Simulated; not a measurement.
# BiCl3 (model cell, started as ReO3 type): following an unstable mode, part 2 of 3

Wanted: the energy along a soft mode of BiCl3 (model cell, started as ReO3 type) and the structure at the end.

DFT PBE, scalar-relativistic, plane waves, PAW.

So far, highest frequency on the path or at a solved wavevector (cm⁻¹): step 2 (the dispersion) 296. Also lowest frequency on the path (cm⁻¹): step 2 -96.9.

The structure was built from a prototype and need not be the compound's stable phase.

## Step 6: Relaxing from the distorted cell

Starting from the lowest point found, all atoms and the cell are let go, so that strain and other modes of the same symmetry can join in.

Contents of input.yaml:

```yaml
crystal:
  lattice:
    - [5.4453001121, 0.0, 0.0]
    - [0.0, 5.4453001121, 0.0]
    - [0.0, 0.0, 5.4453001121]
  atoms:
    - { symbol: Bi, position: [-0.0058855354, 0.0058855354, 0.0058855354] }
    - { symbol: Cl, position: [0.5247245931, -0.0049855389, -0.0049855389] }
    - { symbol: Cl, position: [0.0049855389, 0.4752754069, -0.0049855389] }
    - { symbol: Cl, position: [0.0049855389, -0.0049855389, 0.4752754069] }
kpoints:
  mp_grid: { grid: [4, 4, 4] }
hamiltonian:
  xc: pbe
scf:
  occupations: { method: fixed }
output:
  forces: true
  stress: true
  eigenvalues: true
relax:
  adjacent_minimum: "off"
  f_tol: 0.002
  max_steps: 120
  cell: { stress_tol: 0.03 }
```

Launch:

```
$ dft run input.yaml --threads 4 --pin off --max-ram 7168MiB --backend cpu --events-out ev --progress --plain --runs-dir out
```

Numbers of over 12 decimals in the logs are rounded to 6 here.

The program printed:

```text
[...]
Crystal: 4 atoms, lattice volume = 161.460 Å³
Basis set: ecut = 420 eV, 3119 PW (Γ), exchange–correlation on 80×80×80 points (8 copies of the dense FFT grid, shifted against one another)
Bands: 22, of which v1, the nominal top of the filled ones, is band 18 counted from 1 (17 counted from 0)
Symmetry: 6 space group operations
[...]
k-points: 13 of 64 (time reversal used)
[...]
SCF iter   1: F=—  HF=-15638.676266 eV  |F-HF|=—  |Δ(HF+E_count)|=         —  Δρ=1.19e-3  dr2=5.39e-3  ethr=1.77e-3  ⟨swp⟩=5.1  Hψ=1251  notcnv=0  defer=21
[...]
SCF iter   6: F=-15638.679382 eV  HF=-15638.679382 eV  |F-HF|=7.90e-9  |Δ(HF+E_count)|=   1.16e-7  Δρ=3.90e-6  dr2=2.94e-8  ethr=2.78e-10  ⟨swp⟩=10.5  Hψ=1843  notcnv=0
SCF 1 converged in 6 iterations: F = -15638.679382 eV  dr2 = 2.94e-8
[...]
relax step   1: F+E_penalty+E_count = -15638.67938234 eV  Δ(F+E_penalty+E_count) = +0.000e0 eV  max|allowed force component| = 9.967e-2 eV/Å  Δτ_max = 0.0000 Å  P = +1.148 GPa  Ω = 161.460 Å³  (6 SCF iters, dr2 threshold 1.00e-7 eV, accepted)
Crystal: 4 atoms, lattice volume = 169.136 Å³
Basis set: ecut = 420 eV, 3287 PW (Γ), exchange–correlation on 80×80×80 points (8 copies of the dense FFT grid, shifted against one another)
[...]
iter 1 solved again at ethr=3.97e-5 eV; its pass at ethr=3.10e-3 eV (dr2=1.43e-2 eV) is discarded
[...]
SCF iter   6: F=-15638.706217 eV  HF=-15638.706218 eV  |F-HF|=3.61e-7  |Δ(HF+E_count)|=   1.30e-6  Δρ=6.23e-6  dr2=1.42e-7  ethr=1.11e-9  ⟨swp⟩=9.9  Hψ=1747  notcnv=0
SCF 2 converged in 6 iterations: F = -15638.706217 eV  dr2 = 1.42e-7
relax step   2: F+E_penalty+E_count = -15638.70621726 eV  Δ(F+E_penalty+E_count) = -2.683e-2 eV  max|allowed force component| = 1.457e-1 eV/Å  Δτ_max = 0.0416 Å  P = -0.256 GPa  Ω = 169.136 Å³  energy of the carried Pulay correction = -5.256e-4 eV  (6 SCF iters, dr2 threshold 4.00e-7 eV, accepted)
Crystal: 4 atoms, lattice volume = 168.679 Å³
Basis set: ecut = 420 eV, 3281 PW (Γ), exchange–correlation on 80×80×80 points (8 copies of the dense FFT grid, shifted against one another)
[...]
SCF iter   6: F=-15638.713798 eV  HF=-15638.713798 eV  |F-HF|=5.34e-8  |Δ(HF+E_count)|=   3.68e-7  Δρ=5.60e-6  dr2=9.37e-8  ethr=1.11e-9  ⟨swp⟩=9.8  Hψ=1781  notcnv=0
SCF 3 converged in 6 iterations: F = -15638.713798 eV  dr2 = 9.37e-8
relax step   3: F+E_penalty+E_count = -15638.71379771 eV  Δ(F+E_penalty+E_count) = -7.580e-3 eV  max|allowed force component| = 9.846e-2 eV/Å  Δτ_max = 0.0550 Å  P = -0.133 GPa  Ω = 168.679 Å³  energy of the carried Pulay correction = -4.950e-4 eV  (6 SCF iters, dr2 threshold 4.00e-7 eV, accepted)
[...]
relax step   4: F+E_penalty+E_count = -15638.72088495 eV  Δ(F+E_penalty+E_count) = -7.087e-3 eV  max|allowed force component| = 4.290e-2 eV/Å  Δτ_max = 0.0536 Å  P = +0.072 GPa  Ω = 168.931 Å³  energy of the carried Pulay correction = -5.119e-4 eV  (6 SCF iters, dr2 threshold 4.00e-7 eV, accepted)
[...]
relax step   5: F+E_penalty+E_count = -15638.72639585 eV  Δ(F+E_penalty+E_count) = -5.511e-3 eV  max|allowed force component| = 5.003e-2 eV/Å  Δτ_max = 0.0247 Å  P = +0.252 GPa  Ω = 170.573 Å³  energy of the carried Pulay correction = -6.213e-4 eV  (5 SCF iters, dr2 threshold 2.60e-7 eV, accepted)
[...]
relax step   6: F+E_penalty+E_count = -15638.73078571 eV  Δ(F+E_penalty+E_count) = -4.390e-3 eV  max|allowed force component| = 4.881e-2 eV/Å  Δτ_max = 0.0258 Å  P = +0.211 GPa  Ω = 173.625 Å³  energy of the carried Pulay correction = -8.219e-4 eV  (5 SCF iters, dr2 threshold 4.00e-7 eV, accepted)
[...]
relax step   7: F+E_penalty+E_count = -15638.73187162 eV  Δ(F+E_penalty+E_count) = -1.086e-3 eV  max|allowed force component| = 2.262e-2 eV/Å  Δτ_max = 0.0097 Å  P = -0.108 GPa  Ω = 176.320 Å³  energy of the carried Pulay correction = -9.960e-4 eV  (5 SCF iters, dr2 threshold 1.73e-7 eV, accepted)
[...]
relax step   8: F+E_penalty+E_count = -15638.73217116 eV  Δ(F+E_penalty+E_count) = -2.995e-4 eV  max|allowed force component| = 2.584e-3 eV/Å  Δτ_max = 0.0006 Å  P = -0.006 GPa  Ω = 175.585 Å³  energy of the carried Pulay correction = -9.488e-4 eV  (5 SCF iters, dr2 threshold 3.52e-8 eV, accepted)
[...]
relax step   9: F+E_penalty+E_count = -15638.73218672 eV  Δ(F+E_penalty+E_count) = -1.556e-5 eV  max|allowed force component| = 6.916e-4 eV/Å  Δτ_max = 0.0006 Å  P = -0.007 GPa  Ω = 175.491 Å³  energy of the carried Pulay correction = -9.427e-4 eV  (5 SCF iters, dr2 threshold 4.17e-10 eV, accepted)
[...]
SCF iter   7: F=-15638.733473 eV  HF=-15638.733473 eV  |F-HF|=1.09e-11  |Δ(HF+E_count)|=  2.09e-10  Δρ=5.08e-8  dr2=7.93e-12  ethr=1.00e-12  ⟨swp⟩=12.2  Hψ=2287  notcnv=0
SCF 10 converged in 7 iterations: F = -15638.733473 eV  dr2 = 7.93e-12
relax step  10: F+E_penalty+E_count = -15638.73347327 eV  Δ(F+E_penalty+E_count) = -1.287e-3 eV  max|allowed force component| = 3.341e-4 eV/Å  Δτ_max = 0.0000 Å  P = -0.002 GPa  Ω = 175.491 Å³  stress off target by 1.26e-2 GPa  SCF on the basis re-selected at this cell (its energy is not comparable with the rows above)  (7 SCF iters)
basis re-selected at this cell: Δ(F+E_penalty+E_count) = -1.287e-3 eV, ΔP = +0.005 GPa vs the last step (what re-selecting the basis moved, of the pressure what is left beyond the Pulay correction that the steps carried, after the strain that the cell walked since its last selection, with what the two solves' SCF thresholds leave and, on support functions, any second-order correction that the steps lacked; it is no m [...]
SCF converged after 7 iterations
Free energy (F): -15638.733473 eV
[...]
Internal energy: -15638.733473 eV  (E = F + TS)
E sigma→0 (E₀):  -15638.733473 eV
Fermi energy:    -0.330988 eV
[...]
--- Forces (eV/Å), atoms counted from 1 ---
  atom   1  Bi     0.00033399    -0.00033399    -0.00033399
  atom   2  Cl    -0.00008177     0.00012640     0.00012640
  atom   3  Cl    -0.00012640     0.00008177     0.00012640
  atom   4  Cl    -0.00012640     0.00012640     0.00008177
  max |Σ_I F_I| component: 5.84e-7 eV/Å
--- Stress (GPa, compression-positive) ---
       -0.001746      -0.007161      -0.007161
       -0.007161      -0.001746       0.007161
       -0.007161       0.007161      -0.001746
  P = ⅓ Tr σ = -0.0017 GPa (-0.017 kbar)
--- Band table (eV; the first three rows and the last of 13) ---
  k-point 0: bands = [... 14 lower, -1.5822, -1.4603, -1.4603, -1.3682, 4.8528, 5.3883, 5.3883, 5.4587]
  k-point 1: bands = [... 14 lower, -1.5859, -1.5406, -1.4828, -1.4078, 3.9855, 4.9775, 5.2416, 5.9191]
  k-point 2: bands = [... 14 lower, -1.6041, -1.5264, -1.4938, -1.4223, 2.6929, 4.8792, 5.1251, 6.8725]
  k-point 12: bands = [... 14 lower, -1.1179, -1.1179, -1.0892, -0.3310, 1.7340, 1.9773, 1.9773, 6.8608]
--- Relaxed structure (9 steps of the walk, 9 accepted, 1 SCFs on fresh bases) ---
  F+E_penalty+E_count = -15638.73347327 eV   max|allowed force component| = 3.341e-4 eV/Å   (the final SCF, on the basis selected at the relaxed cell)
  cell:  # Å, volume = 175.4907 Å³
    - [5.602893, -0.155259, -0.155259]
    - [-0.155259, 5.602893, 0.155259]
    - [-0.155259, 0.155259, 5.602893]
  atoms:
    - { symbol: Bi, position: [-0.025297, 0.025297, 0.025297] }
    - { symbol: Cl, position: [0.522428, -0.015840, -0.015840] }
    - { symbol: Cl, position: [0.015840, 0.477572, -0.015840] }
    - { symbol: Cl, position: [0.015840, -0.015840, 0.477572] }
```

Elapsed: 11 s, on 4 threads of Arm Neoverse V2, shared host; peak memory 0.43 GiB.

The steps of the relaxation:

```tsv
step	energy less that of the first step (eV)	largest force component (eV/Å)	pressure (GPa)	volume (Å³)
1	0.0000	0.0997	1.15	161.46
2	-0.0268	0.1457	-0.26	169.14
3	-0.0344	0.0985	-0.13	168.68
4	-0.0415	0.0429	0.07	168.93
5	-0.0470	0.0500	0.25	170.57
6	-0.0514	0.0488	0.21	173.63
7	-0.0525	0.0226	-0.11	176.32
8	-0.0528	0.0026	-0.01	175.58
9	-0.0528	0.0007	-0.01	175.49
10*	-0.0541	0.0003	0.00	175.49
```

Relaxation steps marked * repeat the geometry before them on a plane-wave basis chosen anew for their cell, so energy and pressure can jump there.

The run keeps the 6 symmetry operations that it works with, so distortions that break them were not tested.

```tsv
conventional cell, symmetrised	before	after	change
a (Å)	7.701	7.704	+0.0 %
b (Å)	7.701	7.704	+0.0 %
c (Å)	9.432	10.242	+8.6 %
volume (Å³/atom)	40.37	43.87	+8.7 %
```

The atoms that moved most (Å, as changes of fractional coordinates times the final cell):

```tsv
atom	dx	dy	dz	length
Bi1	-0.115	0.115	0.115	0.199
Cl3	0.062	0.009	-0.062	0.088
Cl4	0.062	-0.062	0.009	0.088
Cl2	-0.009	-0.062	-0.062	0.088
```

Final coordinates:

```xyz
4
Lattice="5.6029 -0.1553 -0.1553 -0.1553 5.6029 0.1553 -0.1553 0.1553 5.6029" Properties=species:S:1:pos:R:3 pbc="T T T"
Bi   -0.1496    0.1496    0.1496
Cl    2.9320   -0.1723   -0.1723
Cl    0.0171    2.6709   -0.0171
Cl    0.0171   -0.0171    2.6709
```

Numbers from this step:

```
pressure          : -0.001746 GPa
gap on the k-mesh : 2.065 eV
volume per atom   : 43.87 Å³
```

The distorted start has space group R3m; the relaxation ends in R3m.

## Step 7: The new phase in its own primitive cell

The relaxed structure is symmetrised, reduced to its primitive cell and relaxed tightly, as its phonons need.

Contents of input.yaml:

```yaml
crystal:
  lattice:
    - [3.8520591643, 2.2239873954, 3.4141097598]
    - [-3.8520591643, 2.2239873954, 3.4141097598]
    - [0.0, -4.4479747908, 3.4141097598]
  atoms:
    - { symbol: Bi, position: [0.9747026664, 0.9747026664, 0.9747026664] }
    - { symbol: Cl, position: [0.0158399515, 0.0158399515, 0.5224275661] }
    - { symbol: Cl, position: [0.5224275661, 0.0158399515, 0.0158399515] }
    - { symbol: Cl, position: [0.0158399515, 0.5224275661, 0.0158399515] }
kpoints:
  mp_grid: { grid: [6, 6, 6] }
hamiltonian:
  xc: pbe
scf:
  occupations: { method: fixed }
output:
  forces: true
  stress: true
  eigenvalues: true
relax:
  adjacent_minimum: "off"
  f_tol: 0.001
  max_steps: 60
  cell: { stress_tol: 0.01 }
```

The program printed:

```text
[...]
Crystal: 4 atoms, lattice volume = 175.491 Å³
Basis set: ecut = 420 eV, 3455 PW (Γ), exchange–correlation on 80×80×80 points (8 copies of the dense FFT grid, shifted against one another)
Bands: 22, of which v1, the nominal top of the filled ones, is band 18 counted from 1 (17 counted from 0)
Symmetry: 6 space group operations
[...]
k-points: 32 of 216 (time reversal used)
[...]
cell:  # Å, volume = 171.9499 Å³
    - [3.846043, 2.220514, 3.355700]
    - [-3.846043, 2.220514, 3.355700]
    - [-8.17160228577133e-18, -4.441027, 3.355700]
  atoms:
    - { symbol: Bi, position: [0.978032, 0.978032, 0.978032] }
    - { symbol: Cl, position: [0.015071, 0.015071, 0.520636] }
    - { symbol: Cl, position: [0.520636, 0.015071, 0.015071] }
    - { symbol: Cl, position: [0.015071, 0.520636, 0.015071] }
[key lines of the parts left out:]
SCF converged after 5 iterations
Free energy (F): -15638.749867 eV
Fermi energy:    -0.123000 eV
P = ⅓ Tr σ = -0.0018 GPa (-0.018 kbar)
```

Run time: 31 s. Hardware: 4 threads; peak memory 0.49 GiB.

Step by step:

```tsv
step	energy less that of the first step (eV)	largest force component (eV/Å)	pressure (GPa)	volume (Å³)
1	0.0000	0.0497	-0.05	175.49
2	-0.0008	0.0373	-0.01	174.54
3	0.0036	0.1918	-0.44	171.90
4	-0.0016	0.0046	-0.04	173.12
5	-0.0018	0.0087	0.00	172.17
6	-0.0020	0.0094	-0.01	172.20
7	-0.0021	0.0028	0.00	172.01
8	-0.0021	0.0008	0.00	171.97
9	-0.0021	0.0031	0.01	171.92
10	-0.0021	0.0006	0.00	171.95
11*	-0.0019	0.0005	0.00	171.95
```

Relaxation steps marked * repeat the geometry before them on a plane-wave basis chosen anew for their cell, so energy and pressure can jump there. Relaxation steps 3, 9 were tried and not accepted.

The run keeps the 6 symmetry operations that it works with, so distortions that break them were not tested.

```tsv
conventional cell, symmetrised	before	after	change
a (Å)	7.704	7.692	-0.2 %
b (Å)	7.704	7.692	-0.2 %
c (Å)	10.242	10.067	-1.7 %
volume (Å³/atom)	43.87	42.99	-2.0 %
```

The atoms that moved most (Å, as changes of fractional coordinates times the final cell):

```tsv
atom	dx	dy	dz	length
Bi1	0.000	0.000	0.034	0.034
Cl2	0.000	0.005	-0.011	0.012
Cl3	-0.004	-0.002	-0.011	0.012
Cl4	0.004	-0.002	-0.011	0.012
```

The relaxed structure:

```cif
data_structure
_symmetry_space_group_name_H-M 'P 1'
_symmetry_Int_Tables_number 1
_cell_length_a 5.5663
_cell_length_b 5.5663
_cell_length_c 5.5663
_cell_angle_alpha 87.411
_cell_angle_beta 87.411
_cell_angle_gamma 87.411
_cell_volume 171.95
loop_
_atom_site_label
_atom_site_type_symbol
_atom_site_fract_x
_atom_site_fract_y
_atom_site_fract_z
_atom_site_occupancy
Bi1 Bi 0.97803 0.97803 0.97803 1
Cl2 Cl 0.01507 0.01507 0.52064 1
Cl3 Cl 0.52064 0.01507 0.01507 1
Cl4 Cl 0.01507 0.52064 0.01507 1
```

Numbers from this step:

```
pressure           : -0.001819 GPa
gap on the k-mesh  : 1.919 eV
volume per atom    : 42.99 Å³
direct gap on mesh : 1.919 eV
```

The largest force component left is 0.55 meV/Å and the pressure is -0.002 GPa, within the tolerances set. The cell now holds 42.99 Å³/atom.

(Continued in part 3 of 3.)

[Logs are printed without paths, hosts, clocks, repeated set-up lines and the standing remarks that a program may print on its own settings, such as how far it seeks lower states.]

[Hosts, paths, dates, database ids (printed as entryN), source tags and the programs' standing remarks are cut or masked in the printed files.]
